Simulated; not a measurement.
# V_Ga (0) in a 36-atom cell of GaN (F-43m), part 2 of 2

Aim: the structure, spin and electronic states of V_Ga in GaN (F-43m) with charge 0. The model is a cell of 36 host atoms with 1 Ga taken out.

Plane-wave PAW DFT, r2SCAN; relaxation and single points of a defect supercell.

So far: Set-up; Geometry, r2SCAN.

**3. Single point**

Level of this step: plane-wave PAW DFT, r2SCAN; single point of a neutral defect supercell on the structure relaxed with r2SCAN; PAW set soft_1.

The relaxed structure is kept and the sampling changed to a 2×2×2 shifted mesh. This run also reports how far each state near the gap is spread, and the spin density at the nuclei.

The sampling is now a 2×2×2 shifted mesh.

Input file q0_M1.point/input.yaml:

```yaml
crystal:
  checkpoint: "../q0_M1.relax.run"
  host: checkpoint
basis:
  ecutwfc: 500
  xc_grid: 2
hamiltonian:
  xc: r2scan
  pseudopotentials: { kind: paw, paw: { folder: soft_1 } }
kpoints:
  mp_grid: { grid: [2, 2, 2], shift: [0.5, 0.5, 0.5] }
magnetization:
  spin_polarized: true
  initial_magnetization: 1
  spin_locking: { lock_magnetization: hard }
scf:
  occupations: { method: fermi_dirac, width: 0.01 }
  max_iter: 60
output:
  forces: true
  eigenvalues: true
  charged_corrections:
    epsilon: 6.0
    static_epsilon: 10.56
    defect_position: [0.5, 0.333333, 0.666667]
  eigenstates: { localisation: true }
  populations: true
  efg: {}
  band_densities: [{ bands: [v1, v1] }, { bands: [c1, c1] }]
  write_density: true
  write_potential: true
  volumetric_format: npy
  elf: true
checkpoint:
  read: "../q0_M1.relax.run"
  write: "../q0_M1.point.run"
  compress: false
  write_wavefunctions: false
  write_every: 100000
```

Started as:

```bash
> dft run input.yaml --threads 8 --pin off --max-ram 15073MiB --backend cpu --events-out ev --progress --plain --runs-dir out
```

Numbers of over 12 decimals in the logs are rounded to 6 here.

The program printed:

```text
[...]
crystal.checkpoint: the structure is that of <dir>, a `relax` run, at its step 8: its result, under r2scan at a charge of 0 e; 35 atoms read, 0 with a starting moment; crystal.structure_sha256 for this input is
[...]
Crystal: 35 atoms, lattice volume = 409.569 Å³
Basis set: ecut = 500 eV, 10411 PW (Γ), exchange–correlation on 96×144×144 points (8 copies of the dense FFT grid, shifted against one another)
Bands: 191, of which v1, the nominal top of the filled ones, is band 156 counted from 1 (155 counted from 0)
Symmetry: 1 space group operations
[...]
k-points: 4 of 8 (time reversal used)
[...]
Stability of the state it starts from, as read at its close in the collinear treatment: not read, because the mixer in use, unlike msr1, does not test its closes by its own steps (another_mixer); its run was given moments
Starting moments: Σ|m| = 1 μB on 35 of 35 sites; this step starts from the density that it was given
[...]
SCF iter  11: F=-71377.272724 eV  HF=-71377.272724 eV  |F-HF|=1.99e-8  |Δ(HF+E_count)|=   6.37e-8  Δρ=2.48e-6 (↑2.25e-6 ↓2.48e-6)  dr2=8.15e-8  dr2_τ=6.76e-10  dr2_m=1.88e-9  M=1.000 μB ∫|m|=3.031 μB  ethr=3.22e-11  ⟨swp⟩=8.4  Hψ=9053  notcnv=0
SCF 1 converged in 11 iterations: F = -71377.272724 eV  dr2 = 8.15e-8
[...]
this state was not tested for a lower state beside it, because the mixer in use, unlike msr1, does not test its closes by its own steps (another_mixer; see scf.mixing.algorithm and scf.lower_state_search)
SCF converged after 11 iterations
Magnetization: 1.0000 μB (156.0000 up, 155.0000 down)
Absolute magnetization: 3.0405 μB (∫|ρ↑−ρ↓|, with the PAW one-centre terms)
[...]
Per-site moments (μB) at R_I (Å): [(6.945029597107284e-5, 0.802493), (0.000935452, 0.798939), (9.39039399048639e-5, 0.801887), [... 32 left out ...]
Free energy (F): -71377.272724 eV
[...]
Internal energy: -71377.272724 eV  (E = F + TS)
E sigma→0 (E₀):  -71377.272724 eV
Fermi energy:    9.184077 (↑ 9.399368, ↓ 9.114316) eV
[...]
--- Forces (eV/Å), atoms counted from 1 ---
  atom   1  Ga     0.03741220     0.00885475     0.01645303
  atom   2  N     -0.04474850    -0.02504140    -0.03473024
  [... 8 atoms left out ...]
  atom  11  Ga     0.02246756    -0.08606041    -0.08472314
  atom  12  N     -0.02410894    -0.06443894    -0.06452048
  [... 6 atoms left out ...]
  atom  19  Ga     0.06116376     0.06963615    -0.01742784
  [... 3 atoms left out ...]
  atom  23  Ga    -0.00395437    -0.02836719    -0.06754343
  atom  24  N     -0.00785264     0.01922858     0.03044936
  atom  25  Ga     0.01960581    -0.03398059     0.07796457
  [... 2 atoms left out ...]
  atom  28  N     -0.00509400     0.02869712     0.01912877
  atom  29  N     -0.04272614     0.19958077     0.19979765
  [... 2 atoms left out ...]
  atom  32  Ga     0.06069581    -0.01319248     0.06646488
  [... 1 atom left out ...]
  atom  34  Ga     0.01904425     0.07654855    -0.03480221
  [... 1 atom left out ...]
  max |Σ_I F_I| component: 2.38e-3 eV/Å
--- PAW observables at the nuclei: V_zz in 10²¹ V/m², potentials from the cell's mean, atoms counted from 1 ---
  [... 20 lines on atoms farther from the defect left out ...]
  atom  11  Ga V_zz =    -3.314970   η = 0.4657   by run symmetry: allowed
            electrostatic potential = -4134.713379 V   contact ρ = 191345.162026 e/Å³   contact ρ_s (e/Å³): all electrons +0.789610, valence +0.775210
  atom  12  N  V_zz =    +6.274504   η = 0.0503   by run symmetry: allowed
[...]
atom  19  Ga V_zz =    +2.501707   η = 0.6371   by run symmetry: allowed
[...]
atom  23  Ga V_zz =    +2.161987   η = 0.5576   by run symmetry: allowed
[...]
atom  24  N  V_zz =    +6.623349   η = 0.0124   by run symmetry: allowed
[...]
atom  25  Ga V_zz =    -4.319613   η = 0.3390   by run symmetry: allowed
[...]
atom  28  N  V_zz =    +6.625591   η = 0.0128   by run symmetry: allowed
[...]
atom  29  N  V_zz =    +1.665772   η = 0.2352   by run symmetry: allowed
[...]
atom  32  Ga V_zz =    +2.495890   η = 0.6373   by run symmetry: allowed
[...]
atom  34  Ga V_zz =    -4.318897   η = 0.3384   by run symmetry: allowed
[...]
--- Band table (eV; the first three rows and the last of 8) ---
[...]
[... further k-points left out ...]
--- Löwdin populations: 35 sites ---
  site symbol       q [e]    m [muB]
     0     Ga     12.1558     0.0000
     1      N      5.8063     0.0013
  [... 8 atoms left out ...]
    10     Ga     12.1595     0.0266
    11      N      5.5987    -0.7501
  [... 6 atoms left out ...]
    18     Ga     12.1573    -0.0253
  [... 3 atoms left out ...]
    22     Ga     12.1600    -0.0286
    23      N      5.5744     0.8238
    24     Ga     12.1669     0.0009
  [... 2 atoms left out ...]
    27      N      5.5743     0.8240
    28      N      5.7427    -0.0757
  [... 2 atoms left out ...]
    31     Ga     12.1573    -0.0253
  [... 1 atom left out ...]
    33     Ga     12.1669     0.0009
  [... 1 atom left out ...]
  spilling = 0.001796 (of n_electrons = 311.000000)
--- Band densities, each state counted as filled ---
  window                                       electrons  max residual (eV)  cut levels
  bands: [v1, v1]                    1.000000 + 1.000000             7.7e-5           0
  bands: [c1, c1]                    1.000000 + 1.000000             4.9e-4           0
```

The job ended after 98 s (8 threads of Arm Neoverse N1, shared host; peak memory 3.9 GiB; 11 min of CPU time).

Under r2SCAN at a 2×2×2 shifted mesh the largest force component on this structure is 0.20 eV/Å, so it isn't at rest in these settings.

States next to the filling edge at the first k-point, on the run's own zero (eigenstates.tsv). The participation number counts the atoms that a state is spread over, of 35; bands count from 0.

```
spin  band  energy (eV)  occupation  participation  largest share on  share
down   149        7.844        1.00           22.5               N29   0.08
down   150        7.886        1.00           21.0               N26   0.07
down   151        8.176        1.00           20.1               N31   0.08
down   152        8.385        1.00           22.8               N29   0.07
down   153        8.571        1.00           19.3               N14   0.08
down   154        8.624        1.00            3.5               N29   0.51
down   155        9.611        0.00            5.6               N24   0.28
down   156       10.222        0.00            3.9               N28   0.35
down   157       12.076        0.00           33.7                N4   0.04
down   158       14.035        0.00           32.2              Ga21   0.05
down   159       14.187        0.00           27.6              Ga21   0.06
  up   150        7.801        1.00           21.5               N16   0.08
  up   151        7.923        1.00           19.8               N26   0.09
  up   152        8.150        1.00           22.2               N31   0.07
  up   153        8.253        1.00           21.6               N29   0.08
  up   154        8.659        1.00           22.3               N29   0.07
  up   155        8.765        1.00            4.9               N29   0.42
  up   156       10.011        0.00            2.6               N12   0.59
  up   157       12.058        0.00           33.8                N4   0.04
  up   158       14.009        0.00           32.1              Ga21   0.05
  up   159       14.205        0.00           27.2              Ga21   0.07
  up   160       14.245        0.00           30.5              Ga21   0.05
```

Under r2SCAN at the first k-point of a 2×2×2 shifted mesh, the highest filled state is spin up, spread over 5 of 35 atoms, and the lowest empty one, 0.85 eV above it, is spin down, spread over 6 of 35 atoms.

Löwdin populations of the atoms near the centre, and their excess over far atoms of the same element, which can also hold differences between inequivalent host sites (the log counts sites from 0):

```
atom  distance from the centre (Å)  electrons  excess
 N29                          2.03      5.743  -0.060
 N12                          2.16      5.599  -0.204
 N24                          2.17      5.574  -0.228
 N28                          2.17      5.574  -0.228
Ga11                          3.13     12.160   0.000
Ga25                          3.15     12.167   0.008
Ga34                          3.15     12.167   0.008
Ga19                          3.19     12.157  -0.002
```

The largest moments in the atoms' spheres: N28 0.57, N24 0.57, N12 -0.52, N31 0.07, N29 -0.05, N35 0.05 μB.

Spin density in the bc plane at fractional x = 0.500, through the centre, with atoms of Ga within 0.45 Å of it.

Ten even steps from '_' (-0.07 e/Å³) to '@' (0.12 e/Å³), each cell a mean:
```
==----------------------------------------------------
------------------------------------------------------
--::--------------------------------------------------
------====--------::::::----------------------------==
----++%%##==------::..__..----------------------------
----==@@@@**==------::____::--------------::----------
--::--++##**==--------::..::--------------------------
==------======----------::::------------------------==
==----------------------------------------------------
------------------------------------------------------
------------------========----------------------------
------------------==**##**==--------------------------
------------------==**@@@@**==------------------------
----------------------++##++--------------------------
--------------------::::----::::----------------------
----------------====------==------==++----------------
------------------==--------==------====--------------
------------------------------------------------------
------------------------------------------------------
------------------------------------------------------
------------------------------------------------------
------------------------------------------------------
------------------------------------------------------
++--------------------------------------------------==
```
Columns run along b (9.5 Å), rows up along c (9.5 Å). Atoms in or near the plane, at fractional coordinates: Ga at (0.00, 0.00), Ga at (0.00, 0.33), Ga at (0.00, 0.66), Ga at (0.33, 0.00), Ga at (0.33, 0.33), Ga at (0.67, 0.00), Ga at (0.67, 0.33), Ga at (0.66, 0.67).

Valence density in the bc plane at fractional x = 0.500, through the centre, with atoms of Ga within 0.45 Å of it. It is the smooth field of the valence electrons, not physical close to the nuclei.

Ten steps, logarithmic in the rise over the least value, from '_' (0 e/Å³) to '@' (37 e/Å³), each cell a mean:
```
%%##--..____..::**@@##--..______::**@@##--..______::++
----::..________::====::..________..--==::..________..
..::....__________..::::..__________........__________
..::::..__________....::::..________..::::::..________
..::::::..__________..::::::....____..::::::::..____..
..::::::..__________..::::::::..::::....::--::::..::::
++::......____________....::::::==**++::::::::::::==**
@@**::..__________________......++@@@@**::........++@@
@@##--..________________________::**%%##--..____..::**
====::..__________________________..----::..________::
..::....____________________________........__________
..::::::..__________________________..::::....________
..::::::::..________........________..::::::::..______
..::::--::::..::::....::::::....::::..::::--::::..::::
++::::::::::::==**++::::::::::::==**++::::::::::::==**
@@**::......::++@@@@**::........==%%@@**::........++@@
@@##--..____..::**%%##--..____..::++%%##--..____..::**
--==::..________..----::..________..--==::..________..
..::....__________..::....__________........__________
..::::::..________..::::::..________..::::::..________
..::::::::..______..::::::::..______..::::::::..____..
..::::--::::..::::....::--::::..::::..::::--::::..::::
++::::::::::::==**++::::::::::::==**++::::::::::::==##
@@**::........++@@@@**::........++@@@@**::........==@@
```
Columns run along b (9.5 Å), rows up along c (9.5 Å). Atoms in or near the plane, at fractional coordinates: Ga at (0.00, 0.00), Ga at (0.00, 0.33), Ga at (0.00, 0.66), Ga at (0.33, 0.00), Ga at (0.33, 0.33), Ga at (0.67, 0.00), Ga at (0.67, 0.33), Ga at (0.66, 0.67).

ELF in the bc plane at fractional x = 0.500, through the centre, with atoms of Ga within 0.45 Å of it. It is the smooth field of the valence electrons, not physical close to the nuclei.

Ten even steps from '0' (0.01) to '9' (0.82), each cell a mean:
```
001233220001222220001222220
112210112112210012112210012
444310012344421012344320013
899741003689863113689862114
799973002799986212589985213
379985100589997322369997322
136985200158997310126997310
002464100014675210002576310
001221000000133220001233220
112210000000000112112210112
344320000232100012344320012
688863112577641013689862113
699985212589984212689985212
379997322379997322369997322
126997310137998310026897310
102575310003687310002565310
001233220001234220001233220
112210112112211112112210112
344320012344320012344320012
689862113689862113689862113
689985212699985212689985212
369997322379997322379997322
026897310126997310126997310
002575210002465310102565310
```
Columns run along b (9.5 Å), rows up along c (9.5 Å). Atoms in or near the plane, at fractional coordinates: Ga at (0.00, 0.00), Ga at (0.00, 0.33), Ga at (0.00, 0.66), Ga at (0.33, 0.00), Ga at (0.33, 0.33), Ga at (0.67, 0.00), Ga at (0.67, 0.33), Ga at (0.66, 0.67).

**4. Summary of results**

| Quantity | Value |
| --- | --- |
| charge | 0 |
| total moment | 1.00 μB, locked in the input |
| energy over the lowest state of this charge, uncorrected | 0.06 eV |
| energy gained in the first finished relaxation of this state as set up | 1.56 eV, from the randomly displaced start |
| largest displacement from the ideal sites | 0.23 Å |
| atoms nearest to the centre | N 2.03, N 2.16, N 2.17, N 2.17, Ga 3.13, Ga 3.15, Ga 3.15, Ga 3.19, Ga 3.19, Ga 3.19, Ga 3.19, Ga 3.19, Ga 3.19, Ga 3.20 Å |
| highest filled state at the first k-point | spin up, spread over 5 of 35 atoms |
| lowest empty state at the first k-point | 0.85 eV above it, spin down, spread over 6 of 35 atoms |
| largest moment in an atom's sphere | 0.57 μB on N28; 2 others come within a tenth of that |

**Reading.** With three holes on this vacancy, spin 3/2 (3 μB) is the likely ground state, so this state at a lower moment may be an excited one. At charge 0 the cell relaxes by 1.56 eV from its start (a figure that depends in part on that start) in its first finished relaxation; after the last one (r2SCAN) atoms stand up to 0.23 Å from the ideal sites; at the first k-point the highest filled state is spread over 5 of 35 atoms and the lowest empty one lies 0.85 eV above it. Another run of this charge, with another spin or start, lies 0.06 eV lower under r2SCAN at a 2×2×2 shifted mesh, a margin that sampling or further relaxation can turn. The energy fell by 1.558 eV from the randomly displaced start; against the sites as typed, N28 ends farthest off, by 0.23 Å, once the mean shift is taken out. Limits: the images are only 6.4 Å apart; r2SCAN makes the gap too small and tends to spread out bound carriers; force components of up to 0.20 eV/Å remain in a run at the final settings.

[Logs are printed without paths, hosts, clocks, repeated set-up lines and the standing remarks that a program may print on its own settings, such as how far it seeks lower states.]

[Hosts, paths, dates, database ids (printed as entryN), source tags and the programs' standing remarks are cut or masked in the printed files.]

[A defect's name tells the site on which it was built; relaxed atoms can leave that site.]

[For some hosts the program warned that the k-mesh of the response run may be too coarse for force constants and the static dielectric constant; such warnings are not shown here.]
